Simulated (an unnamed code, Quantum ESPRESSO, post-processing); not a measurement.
# Ti2NO2 MXene, 1 layer: response to a perpendicular field, part 5 of 6

Aim: how Ti2NO2 MXene, 1 layer screens a field along its normal, and what the field does to its bands.

Quantum ESPRESSO 7.5; plane-wave DFT, PBE, GBRV ultrasoft pseudopotentials; geometry and cross-check by the unnamed code with PAW datasets.

So far. Step 11 (Ground state: field 0.4 V/Å): The dipole goes from 0.0000 to 0.0941 e Å, 0.2353 e Å per V/Å. Step 12 (Potential by pp.x): The slope in the vacuum is 0.400 eV/Å for an applied 0.40 V/Å, as it should be.

## 13. Bands along a path: field 0.4 V/Å

f3.bands.in reads:

```
&control
  prefix = 'f3.bands'
  outdir = './out'
  pseudo_dir = './pseudo'
  calculation = 'bands'
  tefield = .true.
  dipfield = .true.
/
&system
  ibrav = 0
  nat = 5
  ntyp = 3
  ecutwfc = 40
  ecutrho = 200
  occupations = 'smearing'
  smearing = 'fd'
  degauss = 0.004
  edir = 3
  emaxpos = 0.97
  eopreg = 0.04
  eamp = 0.00777876
  nbnd = 26
/
&electrons
  conv_thr = 1e-07
  mixing_beta = 0.4
  electron_maxstep = 120
  mixing_mode = 'local-TF'
/
ATOMIC_SPECIES
  O   15.9990  o_pbe_v1.2.uspp.F.UPF
  Ti  47.8670  ti_pbe_v1.4.uspp.F.UPF
  N   14.0070  n_pbe_v1.2.uspp.F.UPF
CELL_PARAMETERS angstrom
  2.99865505084287 -0.00000000000000 0.00000000000000
  -1.49932752542144 2.59691145121644 -0.00000000000000
  0.00000000000000 -0.00000000000000 21.71584133400000
ATOMIC_POSITIONS crystal
  O   0.333333333333 0.666666666667 0.398344859089
  Ti  0.666666666667 0.333333333333 0.441682227255
  N   -0.000000000000 -0.000000000000 0.499999999493
  Ti  0.333333333333 0.666666666667 0.558317773353
  O   0.666666666667 0.333333333333 0.601655140810
K_POINTS crystal_b
4
  0.0000000000 0.0000000000 0.0000000000 14
  0.5000000000 0.0000000000 0.0000000000 14
  0.3333333333 0.3333333333 0.0000000000 14
  0.0000000000 0.0000000000 0.0000000000 1
```

Command:

```console
cp -r out/f3.save out/f3.bands.save
cp out/f3.xml out/f3.bands.xml
OMP_NUM_THREADS=1 mpirun -n 4 pw.x -nk 4 -in f3.bands.in > f3.bands.out
```

Numbers of over 12 decimals in the logs are rounded to 6 here.

The program printed:

```text
[banner, memory and clock lines left out]
Program PWSCF v.7.5 starts
[citation notice left out]

[...]
bravais-lattice index     =            0
     lattice parameter (alat)  =       5.6666  a.u.
     unit-cell volume          =    1141.1873 (a.u.)^3
     number of atoms/cell      =            5
     number of atomic types    =            3
     number of electrons       =        41.00
     number of Kohn-Sham states=           26
     kinetic-energy cutoff     =      40.0000  Ry
     charge density cutoff     =     200.0000  Ry
     Exchange-correlation= SLA  PW   PBE  PBE
                           (   1   4   3   4   0   0   0)

[...]
PseudoPot. # 1 for O  read from file:
     ./pseudo/o_pbe_v1.2.uspp.F.UPF
     Pseudo is Ultrasoft + core correction, Zval =  6.0
     Generated by new atomic code, or converted to UPF format
     Using radial grid of  737 points,  5 beta functions with:
                l(1) =   0
                l(2) =   0
                l(3) =   1
                l(4) =   1
                l(5) =   2
     Q(r) pseudized with  8 coefficients,  rinner =    0.900   0.900   0.900
                                                       0.900   0.900

     PseudoPot. # 2 for Ti read from file:
     ./pseudo/ti_pbe_v1.4.uspp.F.UPF
     Pseudo is Ultrasoft + core correction, Zval = 12.0
     Generated by new atomic code, or converted to UPF format
     Using radial grid of  851 points,  6 beta functions with:
                l(1) =   0
                l(2) =   0
                l(3) =   1
                l(4) =   1
                l(5) =   2
                l(6) =   2
     Q(r) pseudized with  6 coefficients,  rinner =    1.000   1.000   1.000
                                                       1.000   1.000

     PseudoPot. # 3 for N  read from file:
     ./pseudo/n_pbe_v1.2.uspp.F.UPF
     Pseudo is Ultrasoft + core correction, Zval =  5.0
     Generated by new atomic code, or converted to UPF format
     Using radial grid of  729 points,  4 beta functions with:
                l(1) =   0
                l(2) =   0
                l(3) =   1
                l(4) =   1
     Q(r) pseudized with  8 coefficients,  rinner =    0.900   0.900   0.900

     atomic species   valence    mass     pseudopotential
     O                 6.00    15.99900     O ( 1.00)
     Ti               12.00    47.86700     Ti( 1.00)
     N                 5.00    14.00700     N ( 1.00)

     No symmetry found

[...]
number of k points=    43  Fermi-Dirac smearing, width (Ry)=  0.0040
[...]
Dense  grid:    54527 G-vectors     FFT dimensions: (  25,  25, 192)

     Smooth grid:    39141 G-vectors     FFT dimensions: (  24,  24, 180)

     Check: negative core charge=   -0.000003

     The potential is recalculated from file :
     ./out/f3.bands.save/charge-density

     negative rho (up, down):  5.282E-03 0.000E+00

     Adding external electric field

     Computed dipole along edir(3) :
        Dipole                0.1778 Ry au,          0.4520 Debye
        Dipole field          0.0020 Ry au,

        E field amplitude [Ha a.u.]:  7.7788E-03
        Potential amp.        0.4586 Ry
        Total length         39.3955 bohr

     Starting wfcs are   32 randomized atomic wfcs

     Band Structure Calculation
     Davidson diagonalization with overlap

     ethr =  2.44E-10,  avg # of iterations = 27.1

     End of band structure calculation

          k = 0.0000 0.0000 0.0000 (  4871 PWs)   bands (ev):

   -58.2412 -58.2047 -34.6360 -34.3761 -34.2824 -34.2824 -34.2609 -34.2609
   -19.3087 -19.0844 -15.5093  -6.8365  -5.7237  -5.7237  -5.0068  -4.9469
    -4.9469  -2.7594  -2.2566  -2.2566   0.0259   0.0259   0.7808   0.9553
     0.9553   2.2014

          k = 0.0357 0.0206 0.0000 (  4863 PWs)   bands (ev):

   -58.2403 -58.2040 -34.6339 -34.3775 -34.2874 -34.2842 -34.2677 -34.2619
   -19.2976 -19.0776 -15.5092  -6.8239  -5.7419  -5.7120  -4.9921  -4.9677
    -4.9404  -2.7224  -2.3603  -2.3060   0.0590   0.0791   0.7020   0.9564
     1.0478   2.1891

[...]
```

Band numbers count within the set of bands kept for display. The electronic bands at the labelled points (eV, zero at the Fermi level; # counts the bands kept):

```
  point     #6     #7     #8     #9    #10   #11   #12   #13
      Γ  -4.96  -2.77  -2.27  -2.27   0.02  0.02  0.77  0.94
halfway  -4.75  -4.05  -3.33  -2.83  -0.17  0.87  1.09  1.55
      M  -4.51  -4.40  -3.46  -3.33  -0.38  1.02  1.56  1.78
halfway  -4.51  -4.27  -3.91  -3.37   0.12  1.03  1.29  1.73
      K  -4.45  -4.39  -3.81  -3.73   0.55  0.94  0.97  1.75
halfway  -4.54  -3.93  -3.86  -2.95   0.06  0.88  1.34  1.38
      Γ  -4.96  -2.77  -2.27  -2.27   0.02  0.02  0.77  0.94
```

Upper empty bands that drop with the field can be states of the vacuum, held by the sawtooth; they depend on the cell's width.

## 14. Density by pp.x

plot_num = 0 writes the valence density.

f0.rho.in reads:

```
&inputpp
  prefix = 'f0'
  outdir = './out'
  filplot = 'f0.rho.dat'
  plot_num = 0
/
```

Command:

```console
OMP_NUM_THREADS=1 mpirun -n 4 pp.x -in f0.rho.in > f0.rho.out
```

The program printed:

```text
[banner, memory and clock lines left out]
Program POST-PROC v.7.5 starts

          URL

     ./out/f0.save/

     IMPORTANT: XC functional enforced from input :
     Exchange-correlation= PBE
                           (   1   4   3   4   0   0   0)
     Any further DFT definition will be discarded
     Please, verify this is what you really want

     Check: negative core charge=   -0.000003

     negative rho (up, down):  5.287E-03 0.000E+00

     Adding external electric field

     Computed dipole along edir(3) :
        Dipole                0.0000 Ry au,          0.0000 Debye
        Dipole field          0.0000 Ry au,

        Potential amp.       -0.0000 Ry
        Total length         39.3955 bohr

     Calling punch_plot, plot_num =   0
     Writing data to file  f0.rho.dat
     Message from routine chdens:
     namelist plot not found or invalid, exiting
```

This step gave:

| Property | Result |
| --- | --- |
| electrons by integration | 41.00 e |

The valence density, planar mean oscillates, so the rows of the table below give means over windows of 1 Å about each position, cut where the curve ends. Its maxima inside the range that stand out by 2 % of the span (Å: e/Å³): 8.7: 0.987, 9.4: 1.41, 10.9: 0.743, 12.3: 1.41, 13.0: 0.987. Its minima: 8.9: 0.956, 10.3: 0.555, 11.4: 0.555, 12.8: 0.956.

Mean over planes. Table of valence density, planar mean by z; means over each step:

```csv
z (Å),"valence density, planar mean (e/Å³)"
5,7.3e-6
6,2.2e-4
7,0.00824
8,0.308
9,1.09
10,0.971
11,0.668
12,1.19
13,0.901
14,0.124
15,0.00286
16,8.1e-5
```

Valence density in the ca plane at fractional y = 0.333, with atoms of Ti and O within 0.2 Å of it. It is the smooth field of the valence electrons, not physical close to the nuclei.

Values in e/Å³, 5 rows by 16 columns, each cell a mean:
```
0.0 0.0 0.0 0.0 0.0 0.0 0.0 0.3 3.2 0.6 0.2 1.1 1.3 0.0 0.0 0.0
0.0 0.0 0.0 0.0 0.0 0.0 0.0 0.5 6.5 1.4 0.2 2.7 3.5 0.1 0.0 0.0
0.0 0.0 0.0 0.0 0.0 0.0 0.0 0.3 3.0 0.6 0.2 1.1 1.2 0.0 0.0 0.0
0.0 0.0 0.0 0.0 0.0 0.0 0.0 0.4 0.3 0.4 0.5 0.4 0.1 0.0 0.0 0.0
0.0 0.0 0.0 0.0 0.0 0.0 0.0 0.4 0.3 0.4 0.5 0.4 0.1 0.0 0.0 0.0
```
Columns run along c (16.0 Å, from fractional 0.05 to 0.79 of the cell), rows up along a (3.0 Å). Atoms in or near the plane, at fractional coordinates: Ti at (0.44, 0.67), O at (0.60, 0.67).

The density integrates to 41.000 electrons, as the 41 of the input ask.

## 15. Density by pp.x

f2.rho.in reads:

```
&inputpp
  prefix = 'f2'
  outdir = './out'
  filplot = 'f2.rho.dat'
  plot_num = 0
/
```

Command:

```console
OMP_NUM_THREADS=1 mpirun -n 4 pp.x -in f2.rho.in > f2.rho.out
```

## 16. Charge moved by a field of 0.2 V/Å

This step gave:

* largest charge moved across a plane: 0.001108 e/Å²
* dipole step: -1.093 eV

The planar mean oscillates, so the rows of the table below give means over windows of 1 Å about each position, cut where the curve ends. Its maxima inside the range that stand out by 2 % of the span (Å: e/Å³): 8.0: 7.7e-4, 8.8: 4.0e-4, 10.2: 1.3e-4, 12.0: 4.8e-5, 13.1: -3.3e-4. Its minima: 8.6: 3.3e-4, 9.7: -5.0e-5, 11.5: -1.3e-4, 12.9: -4.0e-4, 13.7: -7.8e-4.

Table of planar mean by z; means over each step:

```
z (Å)  planar mean (e/Å³)
    3              9.4e-9
    4              1.1e-7
    5              1.4e-6
    6              1.8e-5
    7              1.8e-4
    8              6.2e-4
    9              2.3e-4
   10              5.0e-5
   11             -2.9e-5
   12             -3.6e-5
   13             -3.7e-4
   14             -5.6e-4
   15             -9.4e-5
   16             -7.6e-6
   17             -5.2e-7
   18             -3.6e-8
```

Table of running integral, electrons below z by z:

z (Å), running integral, electrons below z (e/Å²) and a bar:
```
        4    0.00000 
        5    0.00000 
        6    0.00001 
        7    0.00007 ##
        8    0.00056 ###############
        9    0.00101 ###########################
       10    0.00105 #############################
       11    0.00111 ##############################
       12    0.00105 ############################
       13    0.00087 ########################
       14    0.00027 #######
       15    0.00003 #
       16    0.00000 
       17    0.00000 
       18    0.00000
```

## 17. Polarisability from the dipole between 0 and 0.1 V/A

Numbers from this step:

| Item | Value |
| --- | --- |
| change of slope in the vacuum | 0.10000 eV/Å |
| polarisability a cell | 3.385 Å³ |
| sheet polarisability 4πα/A | 5.462 Å |

Change of the potential energy, second field less first against z:

z (Å), change of the potential energy, second field less first (eV) and a bar from the least value:
```
        0     -0.406 ######
        1     -0.713 
        2     -0.613 ##
        3     -0.513 ####
        4     -0.413 ######
        5     -0.313 ########
        6     -0.213 ##########
        7     -0.115 ############
        8     -0.036 ##############
        9     -0.008 ###############
       10     -0.002 ###############
       11      0.000 ###############
       12      0.003 ###############
       13      0.011 ###############
       14      0.054 ################
       15      0.142 ##################
       16      0.241 ####################
       17      0.341 ######################
       18      0.441 ########################
       19      0.541 ##########################
       20      0.641 ############################
       21      0.741 ##############################
```

## 18. Dipole against field

Table of dipole along the normal, dipole moment by applied field:

```csv
applied field (V/Å),"dipole along the normal, dipole moment (e·Å)"
0.000,0
0.100,0.0235
0.200,0.0471
0.400,0.0941
```

## 19. Cross-check with the unnamed code: field 0.1 V/Å

As a check, the same structure is run in the unnamed code.

Level of this step: plane-wave DFT, PBE, unnamed-code PAW (unnamed code).

input.yaml reads:

```yaml
crystal:
  lattice:
    - [2.9986550508, 0.0, 0.0]
    - [-1.4993275254, 2.5969114512, 0.0]
    - [0.0, 0.0, 21.715841334]
  atoms:
    - { symbol: O, position: [0.3333333333, 0.6666666667, 0.3983448591] }
    - { symbol: Ti, position: [0.6666666667, 0.3333333333, 0.4416822273] }
    - { symbol: "N", position: [0.0, 0.0, 0.4999999995] }
    - { symbol: Ti, position: [0.3333333333, 0.6666666667, 0.5583177734] }
    - { symbol: O, position: [0.6666666667, 0.3333333333, 0.6016551408] }
kpoints:
  mp_grid: { grid: [12, 12, 1] }
hamiltonian:
  xc: pbe
scf:
  occupations: { method: fermi_dirac, width: 0.054 }
  convergence: { dr2_threshold: 1.0e-09 }
efield:
  axis: 3
  dipole_correction: true
  ramp_position: 0.97
  ramp_width: 0.04
  amplitude: 0.1
output:
  write_potential: true
  write_density: true
  volumetric_format: npy
```

Command:

```console
dft run input.yaml --threads 4 --pin off --max-ram 8192MiB --backend cpu --events-out ev --progress --plain --runs-dir out
```

The program printed:

```text
[...]
Crystal: 5 atoms, lattice volume = 169.107 Å³
Basis set: ecut = 420 eV, 3217 PW (Γ)
Bands: 26, of which v1, the nominal top of the filled ones, is band 21 counted from 1 (20 counted from 0)
Symmetry: 6 space group operations
k-points: 19 of 144 (time reversal used)
[...]
SCF iter   1: F=—  HF=-6531.871472 eV  |F-HF|=—  |Δ(HF+E_count)|=         —  Δρ=1.19e-1  dr2=2.71e1  ethr=3.10e-3  p=0.028 e·Å  D=2.97e-2 V/Å  ΔV_dip=-0.64 eV  dr2_dipole=2.18e-4  V_vac-E_F(+/−)=8.21/6.92 eV  ⟨swp⟩=7.4  Hψ=2474  notcnv=0
[...]
SCF iter  12: F=-6525.272426 eV  HF=-6525.272426 eV  |F-HF|=1.78e-10  |Δ(HF+E_count)|=  3.82e-10  Δρ=3.12e-7  dr2=2.78e-10  ethr=2.44e-12  p=0.024 e·Å  D=2.52e-2 V/Å  ΔV_dip=-0.55 eV  dr2_dipole=2.96e-11  V_vac-E_F(+/−)=6.40/5.01 eV  ⟨swp⟩=4.1  Hψ=1598  notcnv=0
SCF 1 converged in 12 iterations: F = -6525.272426 eV  dr2 = 2.78e-10
[...]
SCF converged after 12 iterations
Free energy (F): -6525.272426 eV
[...]
Internal energy: -6525.241312 eV  (E = F + TS)
E sigma→0 (E₀):  -6525.256869 eV
Entropy (-TS):   -0.031114 eV (-6.223 meV/atom)
Fermi energy:    -0.032686 eV
Dipole field:    D = 0.025145 V/Å  (p = 0.023499 e·Å, saw-weighted, corrected)
Work function:   not extracted (applied field tilts the vacuum); planar V_es + V_field profile in the machine report
[...]
--- Band table (eV; the first three rows and the last of 19) ---
  k-point 0: bands = [... 17 lower, -2.7991, -2.2965, -2.2965, -0.0168, -0.0168, 0.7395, 0.9102, 0.9102, ... 1 higher]
  k-point 1: bands = [... 17 lower, -2.8154, -2.6244, -2.5350, 0.0746, 0.2356, 0.5744, 0.9255, 1.1954, ... 1 higher]
  k-point 2: bands = [... 17 lower, -3.8262, -2.9892, -2.5305, -0.0689, 0.6191, 0.8009, 1.1150, 1.4786, ... 1 higher]
  k-point 18: bands = [... 17 lower, -4.4367, -3.8161, -3.7964, 0.5181, 0.9194, 0.9255, 1.7107, 1.8694, ... 1 higher]
```

Wall time 5.6 s (4 threads); peak memory 0.46 GiB; 20 s of CPU time.

Numbers from this step:

| Property | Result |
| --- | --- |
| free energy | -6525.2724 eV |
| energy at zero smearing | -6525.2569 eV |
| smearing term TS | 0.03111 eV |
| Fermi energy | -0.03269 eV |
| dipole along the normal | 0.02350 e·Å |

At 0.1 V/Å the unnamed code's dipole is 0.0235 e Å against 0.0235 from pw.x.

## 20. Cross-check with the unnamed code: field -0.1 V/Å

input.yaml, as its differences from the input of step 19:

```diff
@@ -23,3 +23,3 @@
   ramp_width: 0.04
-  amplitude: 0.1
+  amplitude: -0.1
 output:
```

The program printed:

```text
[...]
Crystal: 5 atoms, lattice volume = 169.107 Å³
Basis set: ecut = 420 eV, 3217 PW (Γ)
Bands: 26, of which v1, the nominal top of the filled ones, is band 21 counted from 1 (20 counted from 0)
Symmetry: 6 space group operations
k-points: 19 of 144 (time reversal used)
[...]
k-point 0: bands = [... 17 lower, -2.8316, -2.3290, -2.3290, -0.0493, -0.0493, 0.7070, 0.8777, 0.8777, ... 1 higher]
  k-point 1: bands = [... 17 lower, -2.8479, -2.6569, -2.5675, 0.0421, 0.2031, 0.5419, 0.8930, 1.1629, ... 1 higher]
  k-point 2: bands = [... 17 lower, -3.8587, -3.0217, -2.5630, -0.1014, 0.5866, 0.7683, 1.0825, 1.4461, ... 1 higher]
  k-point 18: bands = [... 17 lower, -4.4692, -3.8486, -3.8289, 0.4856, 0.8869, 0.8930, 1.6782, 1.8369, ... 1 higher]
[key lines of the parts left out:]
SCF converged after 12 iterations
Free energy (F): -6525.272426 eV
Fermi energy:    -0.065191 eV
Dipole field:    D = -0.025144 V/Å  (p = -0.023498 e·Å, saw-weighted, corrected)
```

Run time: 5.4 s. Hardware: 4 threads; peak memory 0.45 GiB.

Read from the output:

```
Fermi energy            : -0.06519 eV
dipole along the normal : -0.02350 e·Å
```

## 21. Dipole against field, the unnamed code

The dipole along the normal, dipole moment by applied field:

```
applied field (V/Å)  dipole along the normal, dipole moment (e·Å)
            -0.1000                                       -0.0235
             0.0000                                        4.3e-7
             0.1000                                        0.0235
```

(Continued in part 6 of 6.)

[Logs are printed without paths, hosts, clocks, repeated set-up lines and the standing remarks that a program may print on its own settings, such as how far it seeks lower states.]

[Hosts, paths, dates, database ids (printed as entryN), source tags and the programs' standing remarks are cut or masked in the printed files.]

[Maps of the electrostatic potential energy from the unnamed code leave out the sawtooth potential of an applied field or a dipole correction, so their vacuum need not be flat; planar profiles and work functions include it.]
